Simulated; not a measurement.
# HfGe (model cell, started as wurtzite): phonon inputs changed, part 2 of 2

Wanted: the effect of changed and faulty phonon settings on HfGe (model cell, started as wurtzite).

DFT PBEsol, scalar-relativistic, plane waves, norm-conserving pseudopotentials.

So far. Step 2 (Zone-centre response): Before it was imposed, the acoustic sum rule was missed by 2.1e-4 eV/Å². Small misses are needed for a sound result but don't prove that mesh and cutoff are converged. The lowest optical mode is real, 78.6 cm⁻¹.

The structure was built from a prototype and need not be the compound's stable phase.

## Step 5: Test: first element's mass doubled

The change under test: first element's mass doubled. Force constants stay, and frequencies scale with the masses. Against the base run the input also has a 2×2×2 q mesh.

File input.yaml:

```yaml
crystal:
  lattice:
    - [4.5826278453, -3.1801e-06, 0.0]
    - [-2.2913111686, 3.9686737202, 0.0]
    - [0.0, 0.0, 5.2774538066]
  atoms:
    - { symbol: Hf, position: [0.3333333333, 0.6666666667, -0.0625] }
    - { symbol: Hf, position: [0.6666666667, 0.3333333333, 0.4375] }
    - { symbol: Ge, position: [0.3333333333, 0.6666666667, 0.4375] }
    - { symbol: Ge, position: [0.6666666667, 0.3333333333, 0.9375] }
kpoints:
  mp_grid: { grid: [12, 12, 8] }
hamiltonian:
  xc: pbesol
  pseudopotentials: { kind: nc }
scf:
  occupations: { method: methfessel_paxton, width: 0.2 }
output:
  eigenvalues: true
phonons:
  method: dfpt
  qmesh: [2, 2, 2]
  temperatures: { t_max: 1000, t_step: 50 }
  qpath:
    path:
      - [[0.0, 0.0, 0.0], [0.5, 0.0, 0.0], [0.33333333, 0.33333333, 0.0], [0.0, 0.0, 0.0], [0.0, 0.0, 0.5], [0.5, 0.0, 0.5], [0.33333333, 0.33333333, 0.5], [0.0, 0.0, 0.5]]
      - [[0.5, 0.0, 0.5], [0.5, 0.0, 0.0]]
      - [[0.33333333, 0.33333333, 0.5], [0.33333333, 0.33333333, 0.0]]
    npoints: 10
  masses: [{ species: Hf, mass: 356.972 }]
```

Command:

```
> dft run input.yaml --threads 4 --pin off --max-ram 7168MiB --backend cpu --events-out ev --progress --plain --runs-dir out
```

Numbers of over 12 decimals in the logs are rounded to 6 here.

The log of the run:

```text
Warning: phonons: the dynamical matrix that this run interpolates holds no multipole term above the dipole-dipole one, and a site of this crystal is no centre of inversion, so its interpolated transverse optical and acoustic branches and sound speeds can stay off near Gamma, and the density of states and the thermodynamics with them. What a run solves at a wave vector of phonons.qpoints, Gamma apart, where the deck admits one, is free of this, and under fd what a larger phonons.supercell samples
Engine: dft, aarch64-unknown-linux-gnu
Pseudopotentials: kind: nc
Pseudopotential: Hf, nc, valence charge 12, recommended cutoff 789.130201 eV (normal), Hf.nc.paw (PseudoDojo's, or run here from an input of PseudoDojo's: the run reads no file of this project's for it)
Pseudopotential: Ge, nc, valence charge 14, recommended cutoff 1061.244064 eV (normal), Ge.nc.paw (PseudoDojo's, or run here from an input of PseudoDojo's: the run reads no file of this project's for it)
Functional definition: PBEsol
  exchange = pbesol_x
  correlation = pbesol_c
Crystal: 4 atoms, lattice volume = 95.981 Å³
Basis set: ecut = 1061.244064 eV, 7433 PW (Γ), exchange–correlation on 100×100×128 points (8 copies of the dense FFT grid, shifted against one another)
Bands: 32, of which v1, the nominal top of the filled ones, is band 26 counted from 1 (25 counted from 0)
Symmetry: 24 space group operations
k-points: 95 of 1152
Non-local potential: Hf, projectors of the file, l = 0: 2, l = 1: 2, l = 2: 2, l = 3: 2
Non-local potential: Ge, projectors of the file, l = 0: 2, l = 1: 2, l = 2: 2
Initial density: superposition of atomic densities (chi_scale 0.1, normalization cell, long waves kept (reshape's long-wave potential 0.00 eV rms))
Initial wavefunctions: pseudopotential atomic-orbital guess
Functional: x = pbesol(κ = 0.804, μ = 0.123457), c = pbesol(β = 0.046)
SCF iter   1: F=—  HF=-7924.603771 eV  |F-HF|=—  |Δ(HF+E_count)|=         —  Δρ=4.80e-2  dr2=1.77e0  ethr=3.10e-3  ⟨swp⟩=6.3  Hψ=13386  notcnv=0
preconditioner: auto → Kerker (q_TF=auto, 2.463 Å⁻¹)  [metal: Δε(μ)=0.037 eV  Ē_g=16.127 eV  σ=0.200 eV  W_gap=0.15  n_scr=22 (ndim 8)  ℏωp=22.7 eV  f_vac=0.001  D(μ)=0.48/eV (n_scr^D=0)]
SCF iter   2: F=—  HF=-7924.136815 eV  |F-HF|=—  |Δ(HF+E_count)|=   4.67e-1  S|Δr|=    0.00e0  Δρ=2.69e-2  dr2=7.03e-1  ethr=3.10e-3  ⟨swp⟩=1.6  Hψ=4391  notcnv=0  defer=3
SCF iter   3: F=—  HF=-7923.956985 eV  |F-HF|=—  |Δ(HF+E_count)|=   1.80e-1  S|Δr|=    0.00e0  Δρ=8.71e-3  dr2=7.98e-2  ethr=1.35e-3  ⟨swp⟩=2.0  Hψ=5040  notcnv=0  defer=4
SCF iter   4: F=—  HF=-7923.944128 eV  |F-HF|=—  |Δ(HF+E_count)|=   1.29e-2  S|Δr|=    0.00e0  Δρ=7.76e-3  dr2=2.66e-2  ethr=1.53e-4  ⟨swp⟩=2.8  Hψ=5314  notcnv=0  defer=3
SCF iter   5: F=—  HF=-7923.933740 eV  |F-HF|=—  |Δ(HF+E_count)|=   1.04e-2  S|Δr|=    0.00e0  Δρ=1.56e-3  dr2=2.20e-3  ethr=5.11e-5  ⟨swp⟩=2.4  Hψ=5344  notcnv=0  defer=27
SCF iter   6: F=—  HF=-7923.933554 eV  |F-HF|=—  |Δ(HF+E_count)|=   1.86e-4  S|Δr|=    0.00e0  Δρ=4.80e-4  dr2=2.20e-4  ethr=4.24e-6  ⟨swp⟩=2.6  Hψ=5458  notcnv=0  defer=31
SCF iter   7: F=—  HF=-7923.933573 eV  |F-HF|=—  |Δ(HF+E_count)|=   1.84e-5  S|Δr|=    0.00e0  Δρ=6.88e-5  dr2=4.83e-6  ethr=4.22e-7  ⟨swp⟩=2.2  Hψ=4732  notcnv=0  defer=32
SCF iter   8: F=—  HF=-7923.933475 eV  |F-HF|=—  |Δ(HF+E_count)|=   9.74e-5  S|Δr|=    0.00e0  Δρ=7.45e-6  dr2=5.66e-8  ethr=9.28e-9  ⟨swp⟩=2.4  Hψ=5356  notcnv=0  defer=117
SCF iter   9: F=—  HF=-7923.933475 eV  |F-HF|=—  |Δ(HF+E_count)|=   9.02e-8  S|Δr|=    0.00e0  Δρ=2.11e-6  dr2=4.18e-9  ethr=1.09e-10  ⟨swp⟩=3.1  Hψ=6753  notcnv=0  defer=117
SCF iter  10: F=—  HF=-7923.933475 eV  |F-HF|=—  |Δ(HF+E_count)|=   3.95e-9  S|Δr|=    0.00e0  Δρ=1.20e-6  dr2=7.32e-10  ethr=8.04e-12  ⟨swp⟩=2.6  Hψ=5473  notcnv=0  defer=117
SCF iter  11: F=—  HF=-7923.933475 eV  |F-HF|=—  |Δ(HF+E_count)|=  9.82e-11  S|Δr|=    0.00e0  Δρ=1.15e-7  dr2=1.07e-11  ethr=1.41e-12  ⟨swp⟩=2.4  Hψ=5354  notcnv=0  defer=117
SCF iter  12: F=-7923.933475 eV  HF=-7923.933475 eV  |F-HF|=2.73e-12  |Δ(HF+E_count)|=  1.73e-11  S|Δr|=    0.00e0  Δρ=2.65e-8  dr2=5.12e-13  ethr=1.00e-12  ⟨swp⟩=15.1  Hψ=19792  notcnv=0
SCF 1 converged in 12 iterations: F = -7923.933475 eV  dr2 = 5.12e-13
[...]
eigensolver tolerance schedule: the retry pair's looser diagonalisation over-reported the residual by 60975.53 of it (diagonalisation noise at an unbounded share of the residual, at the tolerance the schedule requests for it); recorded, not acted on — ethr = c·dr2/N_el stays at c = 1.0e-1
[...]
SCF 2 converged in 5 iterations: F = -7923.933475 eV  dr2 = 6.85e-12
phonons: the bands overlap, so this run is a metal and interpolates without the dipole-dipole term. If the crystal is really an insulator or semiconductor, its LO-TO splitting is missing
NSCF: frozen V_eff on 95 k-points
NSCF: frozen V_eff on 370 k-points
DFPT response loops at q = (0, 0, 0) (fractional): preconditioner auto → Kerker (q_TF=auto, 2.463 Å⁻¹) (partly filled bands, converged f_vac=0.037); β = 1.00, the filter's whole step (`scf.mixing.beta` (0.50) is not read by the response loops under this deck's `scf.mixing.preconditioner`; to damp them name `kerker` or `kerker_dos`, under which they read `scf.mixing.beta`, and type it under 1.00, their step now; both keys bind the ground state too); Broyden in place of MSR1
the response loops of the zone centre start from zero, take more passes and end by a threshold: the memory limit or budget leaves too little room for the subspace of the ground state's own states beside the solves, or none could be made (phonons.method)
NSCF: frozen V_eff on 740 k-points
DFPT response loops at q = (0, 0, -0.5) (fractional): mixed as the last ones told, above
phonons.qmesh, q = [0.0000, 0.0000, -0.5000]: its response loops start from zero, take more passes and end by a threshold: the memory limit or budget leaves too little room for the subspace of the ground state's own states beside the solves, or none could be made (phonons.method)
```

Elapsed: 14 min, on 4 threads of Arm Neoverse V1, shared host; peak memory 6.5 GiB.

The run was cut off at the time limit after its SCF cycle had converged; no result of it is taken.

The program's message: “Warning: phonons: the dyna”

## Step 6: Results

- highest optical mode at the zone centre (no LO-TO term), base: 255 cm⁻¹
- lowest optical zone-centre mode, base: 78.6 cm⁻¹

With three SCF iterations the run did not converge: too few SCF iterations. With SCF threshold 1e-07 eV the run was stopped at its time limit after 2035 s, which says nothing on the setting. With first element's mass doubled the run was stopped at its time limit after 813 s, which says nothing on the setting. The relaxed cell left the space group of the starting entry, even within 0.1 Å, so it may not be the phase that the entry, or a measurement on it, describes. With no gap, or one that is small against the smearing, the frequencies hang on the k mesh and the smearing, most of all near Kohn anomalies. Spin-orbit coupling is left out, which can matter for the heavy elements here. The starting cell was built on a prototype and not taken from a measurement, so the phase need not exist. These are harmonic frequencies at zero temperature: anharmonic shifts, linewidths and thermal expansion are left out.

[Logs are printed without paths, hosts, clocks, repeated set-up lines and the standing remarks that a program may print on its own settings, such as how far it seeks lower states.]

[Hosts, paths, dates, database ids (printed as entryN), source tags and the programs' standing remarks are cut or masked in the printed files.]
